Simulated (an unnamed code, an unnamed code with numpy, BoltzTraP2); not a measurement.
# Strain and the band edges of MgPbO2 (invented, CuAu-ordered zincblende type), part 2 of 2

Wanted: volume and shear deformation potentials of MgPbO2 (invented, CuAu-ordered zincblende type), with elastic constants from the same runs. The cell was relaxed beforehand at this level; its volume lies 20.3 % over that of the starting entry.

unnamed code; DFT PBE, scalar-relativistic, plane waves, PAW.

So far. Step 5 (Strained cell: uniform, -0.5 %): The pressure is 1.27 GPa.

### Step 9. Strained cell: along z, -0.5 %

The opposite sign, so that central differences cancel the even orders.

The cell differs from the one that the last finished run ended in (c 5.301 → 5.248 Å).

Input file input.yaml:

```yaml
crystal:
  lattice:
    - [3.5673022633, 0.0, 0.0]
    - [0.0, 3.5673022633, 0.0]
    - [0.0, 0.0, 5.2484641617]
  atoms:
    - { symbol: Mg, position: [0.0, 0.0, 0.0] }
    - { symbol: Pb, position: [0.5, 0.5, 0.5] }
    - { symbol: O, position: [0.0, 0.5, 0.1903617488] }
    - { symbol: O, position: [0.5, 0.0, 0.8096382512] }
kpoints:
  mp_grid: { grid: [6, 6, 4] }
hamiltonian:
  xc: pbe
scf:
  occupations: { method: gaussian, width: 0.01 }
  n_extra_bands: 8
output:
  forces: true
  stress: true
  eigenvalues: true
  eigenstates:
    kpoints:
      - [0.0, 0.0, 0.5]
      - [0.5, 0.5, 0.0]
      - [0.0, 0.5, 0.5]
      - [0.5, 0.0, 0.5]
      - [0.5, 0.5, 0.5]
  write_potential: true
  volumetric_format: npy
relax:
  adjacent_minimum: "off"
  f_tol: 0.002
  max_steps: 30
```

Run with:

```bash
> dft run input.yaml --threads 2 --pin off --max-ram 5120MiB --backend cpu --events-out ev --progress --plain --runs-dir out
```

Numbers of over 12 decimals in the logs are rounded to 6 here.

The program printed:

```text
[...]
Crystal: 4 atoms, lattice volume = 66.790 Å³
Basis set: ecut = 420 eV, 1277 PW (Γ), exchange–correlation on 48×48×72 points (8 copies of the dense FFT grid, shifted against one another)
Bands: 26, of which v1, the nominal top of the filled ones, is band 18 counted from 1 (17 counted from 0)
Symmetry: 8 space group operations
[...]
k-point 29: bands = [... 14 lower, 3.9909, 3.9909, 4.4625, 7.8948, 10.0296, 10.0296, 13.3803, 14.7455, ... 4 higher]
--- Relaxed structure (3 steps of the walk, 3 accepted, 0 SCFs on fresh bases) ---
  F+E_penalty+E_count = -14966.66663558 eV   max|allowed force component| = 1.816e-5 eV/Å
  atoms:
    - { symbol: Mg, position: [0, 0.0, 0.0] }
    - { symbol: Pb, position: [0.5, 0.5, 0.5] }
    - { symbol: O, position: [0, 0.5, 0.189887] }
    - { symbol: O, position: [0.5, 0.0, 0.810113] }
[key lines of the parts left out:]
SCF converged after 5 iterations
Free energy (F): -14966.666636 eV
Fermi energy:    8.302342 eV
P = ⅓ Tr σ = 0.4289 GPa (4.289 kbar)
```

Elapsed: 7.7 s, on 2 threads of Arm Neoverse V2, shared host; peak memory 0.38 GiB.

From the run's Fermi level; bands 1 to 18 are filled. Levels at the listed points:

```csv
k1,k2,k3,band 16 (eV),band 17 (eV),band 18 (eV),band 19 (eV),band 20 (eV),band 21 (eV)
0,0,0.5,-2.995,-2.995,-1.225,0.4075,5.118,5.339
0.5,0.5,0,-3.788,-3.662,-1.296,0.4547,0.4547,5.162
0,0.5,0.5,-3.262,-2.833,-2.033,0.7416,3.888,5.285
0.5,0,0.5,-3.262,-2.833,-2.033,0.7416,3.888,5.285
0.5,0.5,0.5,-4.311,-3.84,-0.4075,1.727,1.727,5.078
```

### Step 10. Deformation potentials

Levels of different cells share no zero. Differences between bands need none; single edges are taken against the potential at the nuclei and a deep semicore band.

This step: DFT PBE, scalar-relativistic, plane waves, PAW (unnamed code with numpy post-processing).

Numbers from this step:

```yaml
modulus_for_uniform_scaling_voigt: 82.2 GPa
conduction_volume_potential: 1.835 eV, from the deepest semicore band
valence_volume_potential: 1.052 eV, from the deepest semicore band
longitudinal_constants: 123, 123, 105.7 GPa, along x, y and z of the run's Cartesian frame, ions relaxed
effective_acoustic_potentials: 1.78, 2.02 eV, electrons and holes, as the scattering model takes them: the volume part, with a shear part where a uniaxial potential or b and d were obtained; below cubic symmetry the r.m.s. over the strain directions that were run, each counted once
bulk_modulus: 81.8 GPa
volume_deformation_potential_of_the_gap: 0.783 eV, dE_gap/dlnV
pressure_coefficient_of_the_gap: -6.9 meV/GPa
```

Central differences at +-0.005; hydro per unit volume strain; mean over a degenerate set; potential at the nuclei: smooth potential under a Gaussian of 0.2 Å, mean over atoms; neither reference gives absolute potentials. Deformation, by row:

```csv
strain,band,point,kx (Å⁻¹),ky (Å⁻¹),kz (Å⁻¹),"dE/d(strain), from the electrostatic potential at the nuclei (eV)",the same from the deepest semicore band (eV),lowest branch less the mean (eV),highest branch less the mean (eV)
hydro,conduction,Z,0,0,-0.596,-1.08,1.835,-,-
hydro,conduction,M,-0.881,-0.881,0,0.911,3.826,0,0
hydro,conduction,R,0,-0.881,-0.596,0.296,3.211,-,-
hydro,valence,A,-0.881,-0.881,-0.596,-1.864,1.052,-,-
xx,conduction,Z,0,0,-0.596,-0.95,2.446,-,-
xx,conduction,M,-0.881,-0.881,0,1.298,4.694,-3.441,3.441
xx,conduction,R,0,-0.881,-0.596,1.778,5.174,-,-
xx,conduction,R,-0.881,0,-0.596,3.347,6.743,-,-
xx,valence,A,-0.881,-0.881,-0.596,-1.032,2.365,-,-
zz,conduction,Z,0,0,-0.596,-1.346,0.583,-,-
zz,conduction,M,-0.881,-0.881,0,0.1,2.029,0,0
zz,conduction,R,0,-0.881,-0.596,-4.301,-2.372,-,-
zz,valence,A,-0.881,-0.881,-0.596,-3.539,-1.61,-,-
```

One per cent more volume, by uniform scaling, moves the gap of 0.83 eV by +8 meV.

### Step 11. What came out

| Item | Value |
| --- | --- |
| modulus for uniform scaling (Voigt) | 82.2 GPa |
| conduction volume potential | 1.835 eV, from the deepest semicore band |
| valence volume potential | 1.052 eV, from the deepest semicore band |
| longitudinal constants | 123, 123, 105.7 GPa, along x, y and z of the run's Cartesian frame, ions relaxed |
| effective acoustic potentials | 1.78, 2.02 eV, electrons and holes, as the scattering model takes them: the volume part, with a shear part where a uniaxial potential or b and d were obtained; below cubic symmetry the r.m.s. over the strain directions that were run, each counted once |
| bulk modulus | 81.8 GPa |
| volume deformation potential of the gap | 0.783 eV, dE_gap/dlnV |
| pressure coefficient of the gap | -6.9 meV/GPa |

**Reading.** The gap changes by 0.78 eV per unit of uniform volume strain, and by -7 meV per GPa of hydrostatic pressure. Uniform shrinking of the cell narrows the gap. Pressure strains the axes unevenly, so the pressure coefficient follows from the strain along each axis and is not the volume potential over the bulk modulus. Differences between bands need no reference. Shifts of a single edge depend on the reference, and neither one used here is absolute. The order of the valleys is fragile: by their volume potentials in PBE the M valley drops below the Z valley at a volume change of about -2.8 %, while the starting entry lies at -16.8 %, beyond that point. Spin–orbit coupling is left out, which can shift and split bands of the heavier elements. The structure was built on a prototype and is not known to exist; its stability against other structures was not tested. Below cubic symmetry pressure strains the axes unequally, so the pressure coefficient is built from the potentials along the axes and differs from −a/B.

[Launcher and loader lines and one remark on files are left out of these logs.]

[Logs are printed without paths, hosts, clocks, repeated set-up lines and the standing remarks that a program may print on its own settings, such as how far it seeks lower states.]

[Hosts, paths, dates, database ids (printed as entryN), source tags and the programs' standing remarks are cut or masked in the printed files.]
